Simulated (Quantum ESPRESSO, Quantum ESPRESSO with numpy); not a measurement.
# Band extrema and thermoelectric coefficients of GeBr2 (invented, CdI2 type), part 6 of 7

Aim: where do the bands of GeBr2 (invented, CdI2 type) have their extrema, how heavy are electrons and holes, and what Seebeck coefficient follows?

Quantum ESPRESSO 7.5; DFT LDA, scalar-relativistic, plane waves, PseudoDojo norm-conserving pseudopotentials.

So far. Step 4 (Ground state): At this level the gap is 1.85 eV on the k-mesh of the self-consistent run, which can miss the band edges. Step 6 (Bands along a path): The path shows a direct gap of 1.85 eV (valence top at A, conduction bottom at A). The relaxed cell has a = 3.916, c = 6.113 Å (conventional setting).

## (9) Effective masses

Central differences along 13 directions give the curvature at each extremum. Two step lengths are used, which the caption names.

File bands.in:

```
&CONTROL
  verbosity = 'high'
  calculation = 'bands'
  prefix      = 'x'
  outdir      = './tmp'
  pseudo_dir  = './pseudo'
/
&SYSTEM
  nbnd = 23
  ibrav       = 0
  nat         = 3
  ntyp        = 2
  ecutwfc     = 78.0
  occupations = 'fixed'
/
&ELECTRONS
  diago_full_acc = .true.
  diago_thr_init = 1.0d-9
  conv_thr         = 1.0d-12
  mixing_beta      = 0.7
  electron_maxstep = 100
/
ATOMIC_SPECIES
 Ge     72.6300  Ge.upf
 Br     79.9040  Br.upf
CELL_PARAMETERS angstrom
     3.915731588    0.000000000    0.000000000
    -1.957865794    3.391123029    0.000000000
     0.000000000    0.000000000    6.112872137
ATOMIC_POSITIONS crystal
 Ge     0.000000000   0.000000000   0.000000000
 Br     0.333333333   0.666666667   0.261460147
 Br     0.666666667   0.333333333   0.738539853
K_POINTS crystal
 265
   0.000000000  0.000000000 -0.500000000 1
   0.024928322 -0.012464161 -0.500000000 1
   0.000000000  0.021588560 -0.500000000 1
   0.000000000  0.000000000 -0.461084247 1
   0.017626985  0.006451924 -0.500000000 1
   0.017626985 -0.024078910 -0.500000000 1
   0.017626985 -0.008813493 -0.472482407 1
   0.017626985 -0.008813493 -0.527517593 1
      [... 257 more points cut here ...]
```

Run with:

```console
> OMP_NUM_THREADS=1 mpirun -n 4 pw.x -nk 4 -in bands.in > bands.out
```

Output:

```text
[banner, memory and clock lines left out]
Program PWSCF v.7.5

     Atomic positions and unit cell read from directory:
     ./tmp/x.save/

     Message from routine setup:
     using ibrav=0 with symmetry is DISCOURAGED, use correct ibrav instead

     G-vector sticks info

     bravais-lattice index     =            0
     lattice parameter (alat)  =       7.3997  a.u.
     unit-cell volume          =     547.7702 (a.u.)^3
     number of atoms/cell      =            3
     number of atomic types    =            2
     number of electrons       =        28.00
     number of Kohn-Sham states=           23
     kinetic-energy cutoff     =      78.0000  Ry
     charge density cutoff     =     312.0000  Ry
     Exchange-correlation= SLA  PW   NOGX NOGC
                           (   1   4   0   0   0   0   0)

     celldm(1)=   7.399660  celldm(2)=   0.000000  celldm(3)=   0.000000
     celldm(4)=   0.000000  celldm(5)=   0.000000  celldm(6)=   0.000000

     crystal axes: (cart. coord. in units of alat)
               a(1) = (   1.000000   0.000000   0.000000 )
               a(2) = (  -0.500000   0.866025   0.000000 )
               a(3) = (   0.000000   0.000000   1.561106 )

     reciprocal axes: (cart. coord. in units 2 pi/alat)
               b(1) = (  1.000000  0.577350 -0.000000 )
               b(2) = (  0.000000  1.154701  0.000000 )
               b(3) = (  0.000000 -0.000000  0.640571 )

     PseudoPot. # 1 for Ge read from file:
     ./pseudo/Ge.upf
     Pseudo is Norm-conserving + core correction, Zval = 14.0
     Using radial grid of 1524 points,  6 beta functions with:
                l(1) =   0
                l(2) =   0
                l(3) =   1
                l(4) =   1
                l(5) =   2
                l(6) =   2

     PseudoPot. # 2 for Br read from file:
     ./pseudo/Br.upf
     Pseudo is Norm-conserving + core correction, Zval =  7.0
     Using radial grid of 1084 points,  6 beta functions with:
                l(1) =   0
                l(2) =   0
                l(3) =   1
                l(4) =   1
                l(5) =   2
                l(6) =   2

     atomic species   valence    mass     pseudopotential
     Ge               14.00    72.63000     Ge( 1.00)
     Br                7.00    79.90400     Br( 1.00)

     12 Sym. Ops., with inversion, found

   Cartesian axes

     site n.     atom                  positions (alat units)
         1        Ge     tau(   1) = (   0.0000000   0.0000000   0.0000000  )
         2        Br     tau(   2) = (  -0.0000000   0.5773503   0.4081670  )
         3        Br     tau(   3) = (   0.5000000   0.2886751   1.1529390  )

   Crystallographic axes

     site n.     atom                  positions (cryst. coord.)
         1        Ge     tau(   1) = (  0.0000000  0.0000000  0.0000000  )
         2        Br     tau(   2) = (  0.3333333  0.6666667  0.2614601  )
         3        Br     tau(   3) = (  0.6666667  0.3333333  0.7385399  )

     number of k points=   265
                       cart. coord. in units 2pi/alat
        k(    1) = (   0.0000000   0.0000000  -0.3202857), wk =   0.0075472
        k(    2) = (   0.0249283   0.0000000  -0.3202857), wk =   0.0075472
        k(    3) = (   0.0000000   0.0249283  -0.3202857), wk =   0.0075472
        k(    4) = (   0.0000000   0.0000000  -0.2953574), wk =   0.0075472
        k(    5) = (   0.0176270   0.0176270  -0.3202857), wk =   0.0075472
        k(    6) = (   0.0176270  -0.0176270  -0.3202857), wk =   0.0075472
        [...]

                       cryst. coord.
        k(    1) = (   0.0000000   0.0000000  -0.5000000), wk =   0.0075472
        k(    2) = (   0.0249283  -0.0124642  -0.5000000), wk =   0.0075472
        k(    3) = (   0.0000000   0.0215886  -0.5000000), wk =   0.0075472
        k(    4) = (   0.0000000   0.0000000  -0.4610842), wk =   0.0075472
        k(    5) = (   0.0176270   0.0064519  -0.5000000), wk =   0.0075472
        k(    6) = (   0.0176270  -0.0240789  -0.5000000), wk =   0.0075472
        [...]

     Dense  grid:    50921 G-vectors     FFT dimensions: (  45,  45,  72)

     Dynamical RAM for                 wfc:       2.24 MB

     Dynamical RAM for     wfc (w. buffer):       2.24 MB

     Dynamical RAM for           str. fact:       1.55 MB

     Dynamical RAM for           local pot:       0.00 MB

     Dynamical RAM for          nlocal pot:       5.25 MB

     Dynamical RAM for                qrad:       2.84 MB

     Dynamical RAM for          rho,v,vnew:       5.67 MB

     Dynamical RAM for           G-vectors:       3.30 MB

     Dynamical RAM for          h,s,v(r/c):       0.10 MB

     Dynamical RAM for          <psi|beta>:       0.02 MB

     Dynamical RAM for                 psi:       4.47 MB

     Dynamical RAM for                hpsi:       4.47 MB

     Dynamical RAM for      wfcinit/wfcrot:       4.48 MB

     The potential is recalculated from file :
     ./tmp/x.save/charge-density

     Starting wfcs are   17 randomized atomic wfcs +    6 random wfcs

     Band Structure Calculation
     Davidson diagonalization with overlap

     Computing kpt #:     1  of    67 on this pool

     Computing kpt #:     2  of    67 on this pool

     Computing kpt #:     3  of    67 on this pool

     Computing kpt #:     4  of    67 on this pool

     Computing kpt #:     5  of    67 on this pool

     Computing kpt #:     6  of    67 on this pool

     Computing kpt #:     7  of    67 on this pool

     Computing kpt #:     8  of    67 on this pool

     Computing kpt #:     9  of    67 on this pool

     Computing kpt #:    10  of    67 on this pool

     Computing kpt #:    11  of    67 on this pool

     Computing kpt #:    12  of    67 on this pool

     Computing kpt #:    13  of    67 on this pool

     Computing kpt #:    14  of    67 on this pool

     Computing kpt #:    15  of    67 on this pool

     Computing kpt #:    16  of    67 on this pool

[...]
Computing kpt #:    60  of    67 on this pool

     Computing kpt #:    61  of    67 on this pool

     Computing kpt #:    62  of    67 on this pool

     Computing kpt #:    63  of    67 on this pool

     Computing kpt #:    64  of    67 on this pool

     Computing kpt #:    65  of    67 on this pool

     Computing kpt #:    66  of    67 on this pool

     Computing kpt #:    67  of    67 on this pool

     ethr =  1.00E-09,  avg # of iterations = 27.8

     End of band structure calculation

          k = 0.0000 0.0000-0.3203 (  6416 PWs)   bands (ev):

   -19.5625 -19.5625 -19.5598 -19.5573 -19.5573 -10.3558 -10.0099  -2.3409
     1.7438   2.8326   2.8326   3.1398   3.1398   4.7003   6.5534   7.8743
     7.8743  11.9337  13.0399  13.0399  13.7262  14.5563  15.2389

          k = 0.0249 0.0000-0.3203 (  6410 PWs)   bands (ev):

   -19.5625 -19.5624 -19.5598 -19.5573 -19.5573 -10.3534 -10.0083  -2.3436
     1.7452   2.8175   2.8254   3.1181   3.1383   4.6987   6.5791   7.8822
     7.8826  11.9445  12.9835  13.0515  13.7359  14.5632  15.2652

          k = 0.0000 0.0249-0.3203 (  6402 PWs)   bands (ev):

   -19.5625 -19.5624 -19.5598 -19.5573 -19.5573 -10.3534 -10.0083  -2.3436
     1.7452   2.8173   2.8256   3.1180   3.1384   4.6987   6.5791   7.8822
     7.8826  11.9445  12.9835  13.0515  13.7359  14.5632  15.2652

          k = 0.0000 0.0000-0.2954 (  6410 PWs)   bands (ev):

   -19.5625 -19.5625 -19.5598 -19.5573 -19.5573 -10.3620 -10.0027  -2.3472
     1.7572   2.8334   2.8334   3.1383   3.1383   4.6876   6.5597   7.8773
     7.8773  11.9398  13.0465  13.0465  13.6781  14.6018  15.2317

     [... levels at further points cut ...]
          k = 0.3621 0.5486-0.3491 (  6341 PWs)   bands (ev):

   -19.5648 -19.5633 -19.5576 -19.5567 -19.5557  -9.6289  -9.6117  -3.1278
     0.2528   0.3431   0.7997   3.0246   3.0755   4.6121   8.0437   8.0880
     9.0522  12.5783  13.1087  13.8255  14.3383  15.0488  15.1724

     XML data file, pseudopotentials, collected wavefunctions
```

Run time: 80 s. Hardware: 4 MPI ranks of Arm Neoverse V2, shared host; peak memory 0.08 GiB.

This step gave:

```
gap                             : 1.853 eV
least direct gap at the extrema : 1.853 eV
```

Principal masses from central differences at 0.008 and 0.03 1/Å; none where several bands meet, where no mass tensor could be fitted or where the gap at the point is too small for a parabola; 0.04 and 0.08 1/Å away from Γ, extrapolated to zero step, since the plane-wave count jumps with k. Band extrema:

```csv
band,point,k1,k2,k3,valleys in the zone,degeneracy,E - E_VBM (eV),direct gap there (eV),m1 (m_e),m2 (m_e),m3 (m_e),DOS mass of one valley (m_e),conductivity mass (m_e),non-parabolicity (1/eV)
conduction,A,0,0,-0.5,1,1,1.853,1.853,0.234,0.234,0.957,0.374,0.312,-
conduction,"(0,0.21,-0.16)",0,0.2133,-0.1554,6,1,2.453,2.505,0.228,0.487,1.16,0.504,0.41,-
conduction,M,0,0.5,0,3,1,2.701,3.356,0.225,0.577,52.9,1.9,0.484,-
valence,A,0,0,-0.5,1,1,0,1.853,0.481,3.97,3.98,1.96,1.16,-
valence,H,0.3333,0.3333,-0.5,2,1,-0.0516,3.383,0.535,0.799,0.799,0.699,0.686,-
```

Cartesian directions of the cell. Directional masses, by row:

```csv
band,point,branch from the edge,offset from the edge (eV),m along 100 (m_e),m along 010 (m_e),m along 001 (m_e),m along 110 (m_e),m along 101 (m_e),m along 011 (m_e),m along 111 (m_e)
conduction,A,1,0,0.234,0.234,0.957,0.234,0.376,0.376,0.312
conduction,"(0,0.21,-0.16)",1,0,0.228,0.914,0.548,0.364,0.322,1.01,0.471
conduction,M,1,0,0.225,7.33,0.619,0.437,0.33,2.26,0.563
valence,A,1,0,3.96,3.97,0.48,3.96,0.858,0.859,1.16
valence,H,1,0,0.799,0.799,0.534,0.799,0.641,0.641,0.686
```

The refined gap is 1.853 eV, within a few meV of the value on the ground-state mesh.

## (10) Boltzmann transport at constant relaxation time

Boltzmann transport with one relaxation time: doping only moves the chemical potential, and τ drops out of the Seebeck and Hall coefficients.

This step: DFT LDA, scalar-relativistic, plane waves, PseudoDojo norm-conserving pseudopotentials (Quantum ESPRESSO with numpy post-processing).

Numbers from this step:

- hole density-of-states mass at 300 K: 2.55 m_e, all valleys
- electron density-of-states mass at 300 K: 0.392 m_e, all valleys; rough where light
- gap used: 1.853 eV

(Continued in part 7 of 7.)

[Launcher and loader lines and one remark on files are left out of these logs.]

[Logs are printed without paths, hosts, clocks, repeated set-up lines and the standing remarks that a program may print on its own settings, such as how far it seeks lower states.]

[Hosts, paths, dates, database ids (printed as entryN), source tags and the programs' standing remarks are cut or masked in the printed files.]
